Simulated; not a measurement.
### Pb(100) film of 5 layers: lattice stability ahead of a resistivity run

The cell holds 5 atoms: 5 Pb. Cell: a = 3.348 Å, b = 3.348 Å, c = 43.600 Å, α = 90.0°, β = 90.0°, γ = 90.0°. It derives from Pb. Vacuum lies along c.

```
method                                              : DFT LDA, scalar-relativistic, plane waves, PAW
program                                             : unnamed code
settings of one run                                 : cutoff 420 eV, 6×6×1 k-mesh, Methfessel-Paxton occupations, smearing width 0.2 eV, 2×2×1 q-mesh
cost                                                : 5 runs, 16 min in all on 4 threads of Arm Neoverse V1, shared host (the runs of this entry)
notes                                               : Values taken over the cell’s volume include its vacuum. The program’s warnings: symmetry narrowed by fft grid and vibrations at or below zero. No spin–orbit coupling, which matters for Pb. The structure is a hand-built model. The structure was built by hand as an ordered model, and its stability against other phases was not tested.
phonon run of the rows without a label of their own : LDA, q 2×2×1, k 6×6×1
softest mode on the q mesh                          : -15.7 cm⁻¹ at q = (0, 0, 0)
highest frequency, solved or plainly interpolated   : 92.6 cm⁻¹
```

The lattice is dynamically unstable at this level: a mode at q = (0, 0, 0) is imaginary, 15.7i cm⁻¹, so no harmonic coupling constant or resistivity is defined for this structure. These meshes are coarse, and single modes of a metal can move by tens of cm⁻¹ with the k mesh. The mode is weak and these meshes are coarse, so a denser k mesh or another smearing could remove it. Spin–orbit coupling, left out here, matters for Pb.

[Logs are printed without paths, hosts, clocks, repeated set-up lines and the standing remarks that a program may print on its own settings, such as how far it seeks lower states.]

[Hosts, paths, dates, database ids (printed as entryN), source tags and the programs' standing remarks are cut or masked in the printed files.]
